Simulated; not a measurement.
# Zn2As2Pb (built on the sites of a database entry of CaCd2As2): phonon inputs changed, part 2 of 2

Aim: a phonon run on Zn2As2Pb (built on the sites of a database entry of CaCd2As2) at the usual settings, then tests of other inputs against it.

DFT r2SCAN, scalar-relativistic, plane waves, PAW.

So far. Step 2 (Modes at Γ): Before it was imposed, the acoustic sum rule was missed by 3.2e-4 eV/Å². Small misses are needed for a sound result but don't prove that mesh and cutoff are converged. The lowest optical mode is real, 40.8 cm⁻¹.

The structure was built from a prototype and need not be the compound's stable phase.

## Step 4: Test: response accuracy high

The change under test: response accuracy high. The key sets when the response loops end. Against the base run the input also has a 2×2×2 q mesh.

Input file input.yaml:

```yaml
crystal:
  lattice:
    - [4.2018770291, 0.0, 0.0]
    - [-2.1009385146, 3.6389322508, 0.0]
    - [0.0, 0.0, 7.2414025437]
  atoms:
    - { symbol: Pb, position: [0.0, 0.0, 0.0] }
    - { symbol: Zn, position: [0.3333333333, 0.6666666667, 0.6291360433] }
    - { symbol: Zn, position: [0.6666666667, 0.3333333333, 0.3708639567] }
    - { symbol: As, position: [0.3333333333, 0.6666666667, 0.2686316575] }
    - { symbol: As, position: [0.6666666667, 0.3333333333, 0.7313683425] }
kpoints:
  mp_grid: { grid: [12, 12, 6] }
hamiltonian:
  xc: r2scan
scf:
  occupations: { method: methfessel_paxton, width: 0.2 }
output:
  eigenvalues: true
phonons:
  method: dfpt
  qmesh: [2, 2, 2]
  temperatures: { t_max: 1000, t_step: 50 }
  qpath:
    path:
      - [[0.0, 0.0, 0.0], [0.5, 0.0, 0.0], [0.33333333, 0.33333333, 0.0], [0.0, 0.0, 0.0], [0.0, 0.0, 0.5], [0.5, 0.0, 0.5], [0.33333333, 0.33333333, 0.5], [0.0, 0.0, 0.5]]
      - [[0.5, 0.0, 0.5], [0.5, 0.0, 0.0]]
      - [[0.33333333, 0.33333333, 0.5], [0.33333333, 0.33333333, 0.0]]
    npoints: 10
  response_accuracy: high
```

Started as:

```console
$ dft run input.yaml --threads 8 --pin off --max-ram 14336MiB --backend cpu --events-out ev --progress --plain --runs-dir out
```

Numbers of over 12 decimals in the logs are rounded to 6 here.

The log of the run:

```text
Warning: phonons: the dynamical matrix that this run interpolates holds no multipole term above the dipole-dipole one, and a site of this crystal is no centre of inversion, so its interpolated transverse optical and acoustic branches and sound speeds can stay off near Gamma, and the density of states and the thermodynamics with them. What a run solves at a wave vector of phonons.qpoints, Gamma apart, where the deck admits one, is free of this, and under fd what a larger phonons.supercell samples
Engine: dft, aarch64-unknown-linux-gnu
Pseudopotentials: kind: paw
Pseudopotential: Pb, paw, valence charge 14, recommended cutoff 500 eV (meta_gga), Pb.paw
Pseudopotential: Zn, paw, valence charge 12, recommended cutoff 500 eV (meta_gga), Zn.paw
Pseudopotential: As, paw, valence charge 15, recommended cutoff 500 eV (meta_gga), As.paw
Functional definition: r2SCAN
  parameter k0 = 0.174
  parameter k1 = 0.065
  parameter a1 = 4.9479
  exchange = r2scan_x(k0 = k0, k1 = k1, a1 = a1)
  correlation = r2scan_c
Crystal: 5 atoms, lattice volume = 110.724 Å³
Basis set: ecut = 500 eV, 2853 PW (Γ), exchange–correlation on 160×160×270 points (125 copies of the dense FFT grid, shifted against one another)
Bands: 41, of which v1, the nominal top of the filled ones, is band 34 counted from 1 (33 counted from 0)
Symmetry: 12 space group operations
k-points: 242 of 864 (irreducible under 2 space group operations, time reversal used)
Non-local potential: Pb, projectors of the file, l = 0: 2, l = 1: 2, l = 2: 2, l = 3: 2
Non-local potential: Zn, projectors of the file, l = 0: 2, l = 1: 2, l = 2: 3, l = 3: 1
Non-local potential: As, projectors of the file, l = 0: 2, l = 1: 2, l = 2: 3, l = 3: 1
PAW form: soft (Blöchl's): semilocal exchange-correlation on the pseudo side does not see the compensation charge
PAW frozen core: Pb, regenerated for the run's functional (the file was generated under x = pbe(κ = 0.804, μ = 0.219515), c = pbe(β = 0.066725))
PAW frozen core: Zn, regenerated for the run's functional (the file was generated under x = pbe(κ = 0.804, μ = 0.219515), c = pbe(β = 0.066725))
PAW frozen core: As, regenerated for the run's functional (the file was generated under x = pbe(κ = 0.804, μ = 0.219515), c = pbe(β = 0.066725))
PAW one-centre angular grid: Pb, 590 points (default); XC on 160 Gauss nodes
PAW one-centre angular grid: Zn, 590 points (default); XC on 261 of its mesh's 2673 points in the sphere
PAW one-centre angular grid: As, 590 points (default); XC on 160 Gauss nodes
Initial density: superposition of atomic densities (neutral atoms: chi_scale 0, normalization atom), corrected by the library's trained network
Initial wavefunctions: pseudopotential atomic-orbital guess
Functional: x = r2scan, c = r2scan; τ floored in thin density (d = 2e-4 eV/Å³)
[...]
SCF iter   2: F=—  HF=-28302.360858 eV  |F-HF|=—  |Δ(HF+E_count)|=   6.98e-3  S|Δr|=    0.00e0  Δρ=3.20e-3  dr2=1.54e-2  dr2_τ=5.15e-4  ethr=1.74e-4  ⟨swp⟩=2.6  Hψ=19959  notcnv=0  defer=338
SCF iter   3: F=—  HF=-28302.358351 eV  |F-HF|=—  |Δ(HF+E_count)|=   2.51e-3  S|Δr|=    0.00e0  Δρ=3.42e-3  dr2=1.13e-2  dr2_τ=4.98e-5  ethr=2.27e-5  ⟨swp⟩=2.0  Hψ=12512  notcnv=0  defer=338
SCF iter   4: F=—  HF=-28302.356586 eV  |F-HF|=—  |Δ(HF+E_count)|=   1.76e-3  S|Δr|=    0.00e0  Δρ=7.96e-4  dr2=9.97e-4  dr2_τ=1.14e-5  ethr=1.66e-5  ⟨swp⟩=2.0  Hψ=13357  notcnv=0  defer=338
SCF iter   5: F=—  HF=-28302.356645 eV  |F-HF|=—  |Δ(HF+E_count)|=   5.92e-5  S|Δr|=    0.00e0  Δρ=4.08e-4  dr2=2.24e-4  dr2_τ=2.69e-6  ethr=1.47e-6  ⟨swp⟩=2.0  Hψ=17716  notcnv=0  defer=338
SCF iter   6: F=—  HF=-28302.356690 eV  |F-HF|=—  |Δ(HF+E_count)|=   4.52e-5  S|Δr|=    0.00e0  Δρ=1.25e-4  dr2=3.58e-5  dr2_τ=3.49e-7  ethr=3.29e-7  ⟨swp⟩=2.0  Hψ=17721  notcnv=0  defer=338
SCF iter   7: F=—  HF=-28302.356691 eV  |F-HF|=—  |Δ(HF+E_count)|=   8.69e-7  S|Δr|=    0.00e0  Δρ=4.98e-5  dr2=4.05e-6  dr2_τ=3.05e-8  ethr=5.26e-8  ⟨swp⟩=2.0  Hψ=14091  notcnv=0  defer=338
SCF iter   8: F=—  HF=-28302.356692 eV  |F-HF|=—  |Δ(HF+E_count)|=   8.60e-7  S|Δr|=    0.00e0  Δρ=1.81e-5  dr2=6.25e-7  dr2_τ=4.39e-9  ethr=5.96e-9  ⟨swp⟩=2.0  Hψ=13548  notcnv=0  defer=338
SCF iter   9: F=—  HF=-28302.356692 eV  |F-HF|=—  |Δ(HF+E_count)|=   2.13e-7  S|Δr|=    0.00e0  Δρ=4.02e-6  dr2=1.91e-8  dr2_τ=2.46e-10  ethr=9.19e-10  ⟨swp⟩=2.0  Hψ=14063  notcnv=0  defer=338
SCF iter  10: F=—  HF=-28302.356692 eV  |F-HF|=—  |Δ(HF+E_count)|=   1.44e-8  S|Δr|=    0.00e0  Δρ=1.19e-6  dr2=1.64e-9  dr2_τ=2.53e-11  ethr=2.81e-11  ⟨swp⟩=2.0  Hψ=15305  notcnv=0  defer=338
[...]
SCF iter  13: F=—  HF=-28302.356692 eV  |F-HF|=—  |Δ(HF+E_count)|=  7.28e-12  S|Δr|=    0.00e0  Δρ=1.04e-7  dr2=7.41e-12  dr2_τ=7.28e-14  ethr=1.00e-12  ⟨swp⟩=11.3  Hψ=55034  notcnv=0
SCF iter  14: F=-28302.356692 eV  HF=-28302.356692 eV  |F-HF|=0.00e0  |Δ(HF+E_count)|=    0.00e0  S|Δr|=    0.00e0  Δρ=3.68e-8  dr2=1.38e-12  dr2_τ=7.70e-15  ethr=1.00e-12  ⟨swp⟩=5.0  Hψ=39320  notcnv=0
SCF 1 converged in 14 iterations: F = -28302.356692 eV  dr2 = 1.38e-12
[...]
k-points: 100 of 864
[...]
eigensolver tolerance schedule: the retry pair's looser diagonalisation over-reported the residual by 74880.02 of it (diagonalisation noise at an unbounded share of the residual, at the tolerance the schedule requests for it); recorded, not acted on — ethr = c·dr2/N_el stays at c = 1.0e-1
[...]
SCF 2 converged in 7 iterations: F = -28302.356523 eV  dr2 = 3.00e-12
phonons: the bands overlap, so this run is a metal and interpolates without the dipole-dipole term. If the crystal is really an insulator or semiconductor, its LO-TO splitting is missing
DFPT response loops at Γ: preconditioner auto → Kerker (q_TF=auto, 2.515 Å⁻¹) (partly filled bands, converged f_vac=0.029); β = 1.00, the filter's whole step (`scf.mixing.beta` (0.50) is not read by the response loops under this deck's `scf.mixing.preconditioner`; to damp them name `kerker` or `kerker_dos`, under which they read `scf.mixing.beta`, and type it under 1.00, their step now; both keys bind the ground state too); Broyden in place of MSR1
NSCF: frozen V_eff on 100 k-points
NSCF: frozen V_eff on 484 k-points
DFPT response loops at q = (0, 0, -0.5) (fractional): mixed as the last ones told, above
```

Run time: 17 min. Hardware: 8 threads of Arm Neoverse V1, shared host; peak memory 5.8 GiB.

The run was cut off at the time limit after its SCF cycle had converged; no result of it is taken.

## Step 5: What came out

- highest optical mode at the zone centre (no LO-TO term), base: 187 cm⁻¹
- lowest optical zone-centre mode, base: 40.8 cm⁻¹

**Reading.** With field response on the run ended with an error: a field response asked of a metal. With response accuracy high the run was stopped at its time limit after 1006 s, which says nothing on the setting. With no gap, or one that is small against the smearing, the frequencies hang on the k mesh and the smearing, most of all near Kohn anomalies. Spin-orbit coupling is left out, which can matter for the heavy elements here. The starting cell was built on a prototype and not taken from a measurement, so the phase need not exist. These are harmonic frequencies at zero temperature: anharmonic shifts, linewidths and thermal expansion are left out.

[Logs are printed without paths, hosts, clocks, repeated set-up lines and the standing remarks that a program may print on its own settings, such as how far it seeks lower states.]

[Hosts, paths, dates, database ids (printed as entryN), source tags and the programs' standing remarks are cut or masked in the printed files.]
